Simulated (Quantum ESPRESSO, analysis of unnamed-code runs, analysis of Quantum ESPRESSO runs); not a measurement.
# Interstitial Mn in Si: charge-transition level, PBE (Quantum ESPRESSO), part 2 of 4

Subject: interstitial Mn in Si. Wanted: its charge-transition level, in one set-up (PBE, GBRV 1.5 PBE, 32-site cell, PBE lattice, k: the zone centre alone then 2x2x2 shifted, smearing 0.5 eV, dielectric constants 11.7 and 11.7 (handbook)). The model is a cell of 32 host atoms with 1 Mn put in. The level is the Fermi energy at which two charge states have equal formation energy, after a correction for the images of the charge.

Quantum ESPRESSO 7.5; PBE, GBRV 1.5 PBE, 32-site cell, PBE lattice, k: the zone centre alone then 2x2x2 shifted, smearing 0.5 eV, dielectric constants 11.7 and 11.7 (handbook).

So far: The starting structure; Relaxation, charge +1.

## Step 3: Single point, charge +1

The relaxed structure is kept, and the final numbers are taken at the final level and k-points.

This step: Quantum ESPRESSO plane-wave DFT, PBE, GBRV 1.5 PBE potentials; single point of a defect supercell.

File pw.in:

```
&CONTROL
  calculation = 'scf'
  prefix = 'pwscf'
  outdir = './tmp'
  pseudo_dir = './pseudo'
  tprnfor = .true.
  disk_io = 'low'
/
&SYSTEM
  ibrav = 0
  nat = 33
  ntyp = 2
  ecutwfc = 45
  ecutrho = 360
  nbnd = 77
  occupations = 'smearing'
  smearing = 'gaussian'
  degauss = 0.03674932
  nspin = 2
  starting_magnetization(1) = 0.125
  starting_magnetization(2) = 0.0333
  tot_magnetization = 4
  tot_charge = 1
  nosym = .true.
/
&ELECTRONS
  conv_thr = 3d-08
  electron_maxstep = 100
  mixing_beta = 0.3
/
ATOMIC_SPECIES
Si    28.0850 si_pbe_v1.uspp.F.UPF
Mn    54.9380 mn_pbe_v1.5.uspp.F.UPF
CELL_PARAMETERS angstrom
  -5.4682344339    5.4682344339    5.4682344339
   5.4682344339   -5.4682344339    5.4682344339
   5.4682344339    5.4682344339   -5.4682344339
ATOMIC_POSITIONS crystal
Si    -0.0012614152   -0.0008742620    0.4992337076
Si    -0.0049587748    0.2504334901    0.2501823249
[... 2 atom lines left out ...]
Si     0.2500167282   -0.0061575704    0.2501720314
Si     0.2504208654    0.2506555667   -0.0044421076
[... 4 atom lines left out ...]
Si     0.5052473683    0.5057746243    0.5060063881
[... 4 atom lines left out ...]
Si     0.7503661005    0.7504500468    0.0020392289
Si    -0.0000964844   -0.0003439176    0.2504918678
Si    -0.0008653947    0.2499513653   -0.0008197149
[... 2 atom lines left out ...]
Si     0.2502740385   -0.0002907152    0.0001198919
[... 1 atom line left out ...]
Si     0.2499815954    0.5009271508    0.5014683718
[... 2 atom lines left out ...]
Si     0.5006050413    0.2500878839    0.5006143225
Si     0.5011499896    0.5011533653    0.2508311034
[... 5 atom lines left out ...]
Mn     0.2501793351    0.2495547021    0.2505162872
K_POINTS automatic
2 2 2 1 1 1
```

File pp_potential.in:

```
&INPUTPP
  prefix = 'pwscf'
  outdir = './tmp'
  filplot = 'potential.dat'
  plot_num = 11
/
&PLOT
  nfile = 1
  filepp(1) = 'potential.dat'
  iflag = 3
  output_format = 6
  fileout = 'potential.cube'
/
```

Launch:

```
$ OMP_NUM_THREADS=1 mpirun -n 4 pw.x -nk 2 -in pw.in > pw.out
$ OMP_NUM_THREADS=1 mpirun -n 4 pp.x -in pp_potential.in > pp_potential.out
```

The log of the run:

```text
[banner, memory and clock lines left out]
          URL

     bravais-lattice index     =            0
     lattice parameter (alat)  =      17.8981  a.u.
     unit-cell volume          =    4413.6508 (a.u.)^3
     number of atoms/cell      =           33
     number of atomic types    =            2
     number of electrons       =       142.00 (up:  73.00, down:  69.00)
     number of Kohn-Sham states=           77
     kinetic-energy cutoff     =      45.0000  Ry
     charge density cutoff     =     360.0000  Ry
     scf convergence threshold =      3.0E-08
     mixing beta               =       0.3000
     number of iterations used =            8  plain     mixing
     Exchange-correlation=  SLA  PW   PBX  PBC
                           (   1   4   3   4   0   0   0)

     celldm(1)=  17.898087  celldm(2)=   0.000000  celldm(3)=   0.000000
     celldm(4)=   0.000000  celldm(5)=   0.000000  celldm(6)=   0.000000

     crystal axes: (cart. coord. in units of alat)
               a(1) = (  -0.577350   0.577350   0.577350 )
               a(2) = (   0.577350  -0.577350   0.577350 )
               a(3) = (   0.577350   0.577350  -0.577350 )

     reciprocal axes: (cart. coord. in units 2 pi/alat)
               b(1) = ( -0.000000  0.866025  0.866025 )
               b(2) = (  0.866025 -0.000000  0.866025 )
               b(3) = (  0.866025  0.866025  0.000000 )

     PseudoPot. # 1 for Si read from file:
     si_pbe_v1.uspp.F.UPF
     Pseudo is Ultrasoft + core correction, Zval =  4.0
     Generated by new atomic code, or converted to UPF format
     Using radial grid of  899 points,  6 beta functions with:
                l(1) =   0
                l(2) =   0
                l(3) =   1
                l(4) =   1
                l(5) =   2
                l(6) =   2
     Q(r) pseudized with  8 coefficients,  rinner =    0.900   0.900   0.900
                                                       0.900   0.900

     PseudoPot. # 2 for Mn read from file:
     mn_pbe_v1.5.uspp.F.UPF
     Pseudo is Ultrasoft + core correction, Zval = 15.0
     Generated by new atomic code, or converted to UPF format
     Using radial grid of  859 points,  6 beta functions with:
                l(1) =   0
                l(2) =   0
                l(3) =   1
                l(4) =   1
                l(5) =   2
                l(6) =   2
     Q(r) pseudized with  8 coefficients,  rinner =    0.950   0.950   0.950
                                                       0.950   0.950

     atomic species   valence    mass     pseudopotential
     Si                4.00    28.08500     Si( 1.00)
     Mn               15.00    54.93800     Mn( 1.00)

     Starting magnetic structure
     atomic species   magnetization
     Si              0.125
     Mn              0.033

     No symmetry found

   Cartesian axes

     site n.     atom                  positions (alat units)
         1        Si     tau(   1) = (   0.2884562   0.2880092  -0.2894657  )
         2        Si     tau(   2) = (   0.2918936  -0.0030080  -0.0027179  )
         3        Si     tau(   3) = (   0.2881454  -0.2896804   0.2875560  )
         4        Si     tau(   4) = (   0.8651041   0.0012619   0.0012324  )
         5        Si     tau(   5) = (  -0.0034654   0.2923392  -0.0036447  )
         6        Si     tau(   6) = (  -0.0024291  -0.0027002   0.2918613  )
         7        Si     tau(   7) = (   0.5784314   0.2885033   0.0003466  )
         8        Si     tau(   8) = (   0.5782953   0.0010302   0.2878275  )
         9        Si     tau(   9) = (  -0.2890404   0.2878698   0.2882129  )
        10        Si     tau(  10) = (   0.2878428   0.5782905   0.0009033  )
[...]
28        Si     tau(  28) = (   0.1445505  -0.1443919   0.7220911  )
        29        Si     tau(  29) = (  -0.1439624   0.7215978   0.1442554  )
        30        Si     tau(  30) = (  -0.1425765   0.4318287   0.4314752  )
        31        Si     tau(  31) = (  -0.1439170   0.1441301   0.7216039  )
        32        Si     tau(  32) = (   0.4345209   0.4354686   0.4345257  )
        33        Mn     tau(  33) = (   0.1442750   0.1449963   0.1438859  )

     number of k points=     4  Gaussian smearing, width (Ry)=  0.0367
                       cart. coord. in units 2pi/alat
        k(    1) = (   0.4330127   0.4330127   0.4330127), wk =   0.2500000
        k(    2) = (   0.0000000   0.0000000   0.4330127), wk =   0.2500000
        k(    3) = (   0.0000000   0.4330127   0.0000000), wk =   0.2500000
        k(    4) = (  -0.4330127   0.0000000   0.0000000), wk =   0.2500000

     Dense  grid:   509275 G-vectors     FFT dimensions: ( 120, 120, 120)

     Smooth grid:   180313 G-vectors     FFT dimensions: (  80,  80,  80)

     Generating pointlists ...
     new r_m :   0.1020 (alat units)  1.8261 (a.u.) for type    1
     new r_m :   0.1053 (alat units)  1.8850 (a.u.) for type    2

     Initial potential from superposition of free atoms

     starting charge     142.4784, renormalised to     142.0000
     Starting wfcs are  141 randomized atomic wfcs

     Self-consistent Calculation

     iteration #  1     ecut=    45.00 Ry     beta= 0.30
     Davidson diagonalization with overlap
[...]
ethr =  2.51E-09,  avg # of iterations =  5.1

     total energy              =    -518.69828926 Ry
     estimated scf accuracy    <       0.00000177 Ry

     total magnetization       =     4.00 Bohr mag/cell
     absolute magnetization    =     4.37 Bohr mag/cell

     iteration # 39     ecut=    45.00 Ry     beta= 0.30
     Davidson diagonalization with overlap
     ethr =  1.25E-09,  avg # of iterations =  3.6

     total energy              =    -518.69828985 Ry
     estimated scf accuracy    <       0.00000019 Ry

     total magnetization       =     4.00 Bohr mag/cell
     absolute magnetization    =     4.37 Bohr mag/cell

     iteration # 40     ecut=    45.00 Ry     beta= 0.30
     Davidson diagonalization with overlap
     ethr =  1.37E-10,  avg # of iterations =  5.9

     total energy              =    -518.69829006 Ry
     estimated scf accuracy    <       0.00000004 Ry

     total magnetization       =     4.00 Bohr mag/cell
     absolute magnetization    =     4.37 Bohr mag/cell

     iteration # 41     ecut=    45.00 Ry     beta= 0.30
     Davidson diagonalization with overlap
     ethr =  2.48E-11,  avg # of iterations =  4.2

     Magnetic moment per site  (integrated on atomic sphere of radius R)
     atom   1 (R=0.102)  charge=  1.7798  magn=  0.0071
     atom   2 (R=0.102)  charge=  1.8084  magn=  0.0246
     atom   3 (R=0.102)  charge=  1.7803  magn=  0.0073
     atom   4 (R=0.102)  charge=  1.7801  magn=  0.0071
     atom   5 (R=0.102)  charge=  1.8081  magn=  0.0253
     atom   6 (R=0.102)  charge=  1.8087  magn=  0.0246
     atom   7 (R=0.102)  charge=  1.7799  magn=  0.0071
     atom   8 (R=0.102)  charge=  1.7810  magn=  0.0073
     atom   9 (R=0.102)  charge=  1.7798  magn=  0.0071
     atom  10 (R=0.102)  charge=  1.7804  magn=  0.0071
[...]
atom  29 (R=0.102)  charge=  1.7822  magn=  0.0060
     atom  30 (R=0.102)  charge=  1.7762  magn=  0.0115
     atom  31 (R=0.102)  charge=  1.7825  magn=  0.0060
     atom  32 (R=0.102)  charge=  1.7754  magn=  0.0116
     atom  33 (R=0.105)  charge= 13.1783  magn=  2.9636

     End of self-consistent calculation

 ------ SPIN UP ------------

          k = 0.4330 0.4330 0.4330 ( 22552 PWs)   bands (ev):

   -74.1571 -42.9454 -42.9423 -42.9408  -5.0353  -4.6931  -4.6915  -4.6912
    -3.0620  -3.0599  -3.0587  -2.9933  -2.8931  -2.8921  -2.7936  -2.7923
    -2.7897  -2.7369  -2.7353  -2.7348  -0.2620  -0.2181  -0.2178  -0.2160
    -0.1367  -0.1361  -0.0445  -0.0423  -0.0412   0.0818   0.0821   0.0828
     2.2207   2.2258   2.2263   2.2272   2.4484   2.4486   2.6006   2.6775
     2.6780   2.6790   2.8298   2.8303   2.8311   2.9122   2.9132   2.9135
     3.7005   3.7026   3.7046   3.7572   3.7582   4.1309   4.1319   4.1324
     4.2236   4.2252   4.2258   4.2755   4.5090   4.5137   4.5156   4.9135
     4.9144   5.6274   5.6281   5.6289   5.8005   5.8020   5.8057   6.0883
     6.0889   7.3950   7.7752   7.7775   7.7782

          k = 0.0000 0.0000 0.4330 ( 22446 PWs)   bands (ev):

   -74.1571 -42.9454 -42.9423 -42.9408  -5.3280  -4.4371  -4.2230  -4.2208
[...]
6.0155   7.0541   7.8518   8.1391   8.3701

          k = 0.0000 0.4330 0.0000 ( 22446 PWs)   bands (ev):

[...]
6.0157   7.0542   7.8520   8.1388   8.3719

          k =-0.4330 0.0000 0.0000 ( 22446 PWs)   bands (ev):

[...]
6.0162   7.0543   7.8512   8.1399   8.3711

 ------ SPIN DOWN ----------

          k = 0.4330 0.4330 0.4330 ( 22552 PWs)   bands (ev):

[...]
7.3971   7.6278   7.8422   7.8445   7.8454

          k = 0.0000 0.0000 0.4330 ( 22446 PWs)   bands (ev):

[...]
7.5906   7.6506   8.0125   8.3148   8.4637

          k = 0.0000 0.4330 0.0000 ( 22446 PWs)   bands (ev):

[...]
7.5905   7.6501   8.0128   8.3146   8.4641

          k =-0.4330 0.0000 0.0000 ( 22446 PWs)   bands (ev):

[...]
1.9628   1.9632   1.9863   2.0680   2.1882   2.1889   2.2599   2.8809
     2.9630   2.9635   3.0440   3.3349   3.4505   3.5593   3.5606   3.6922
     3.7796   3.7886   3.7890   3.8207   3.8216   3.8268   3.9251   3.9336
     3.9350   4.5749   4.6980   4.7913   4.7924   4.8985   5.0364   5.0791
     5.0807   5.1428   5.4748   5.4751   6.3991   6.8350   6.8430   7.2340
     7.5909   7.6498   8.0120   8.3156   8.4627

     the spin up/dw Fermi energies are     6.6218    6.5367 ev

!    total energy              =    -518.69829015 Ry
     estimated scf accuracy    <       0.00000001 Ry
     smearing contrib. (-TS)   =      -0.03555650 Ry
     internal energy E=F+TS    =    -518.66273366 Ry

     The total energy is F=E-TS. E is the sum of the following terms:
     one-electron contribution =    -169.92543982 Ry
     hartree contribution      =     145.97614679 Ry
     xc contribution           =    -163.75089506 Ry
     ewald contribution        =    -330.96254556 Ry

     total magnetization       =     4.00 Bohr mag/cell
     absolute magnetization    =     4.37 Bohr mag/cell

     convergence has been achieved in  41 iterations

     Forces acting on atoms (cartesian axes, Ry/au):

     atom    1 type  1   force =     0.00510239    0.00527100    0.00271557
     atom    2 type  1   force =     0.00597443   -0.00592388   -0.00656422
     atom    3 type  1   force =     0.00545638    0.00285308    0.00591034
     atom    4 type  1   force =     0.00298451   -0.00604451   -0.00610522
     atom    5 type  1   force =    -0.00540657    0.00629343   -0.00551860
     atom    6 type  1   force =    -0.00625172   -0.00612393    0.00566467
     atom    7 type  1   force =    -0.00260043    0.00545757   -0.00517594
     atom    8 type  1   force =    -0.00220894   -0.00549568    0.00569395
     atom    9 type  1   force =     0.00196428    0.00563524    0.00531712
     atom   10 type  1   force =     0.00551292   -0.00253403   -0.00556091
[...]
atom   29 type  1   force =    -0.00046540    0.00057047    0.00011629
     atom   30 type  1   force =     0.00634314   -0.00693580   -0.00601237
     atom   31 type  1   force =    -0.00019475    0.00092743   -0.00041741
     atom   32 type  1   force =     0.00643658    0.00568758    0.00702797
     atom   33 type  2   force =     0.00014229    0.00006430    0.00030190

     Total force =     0.042084     Total SCF correction =     0.000086
```

The run converged, but on settings that a careful run would not use, so its numbers are not the defect's.

[end of part 2 of 4]

[Logs are printed without paths, hosts, clocks, repeated set-up lines and the standing remarks that a program may print on its own settings, such as how far it seeks lower states.]

[Hosts, paths, dates, database ids (printed as entryN), source tags and the programs' standing remarks are cut or masked in the printed files.]

[For some hosts the program warned that the k-mesh of the response run may be too coarse for force constants and the static dielectric constant; such warnings are not shown here.]
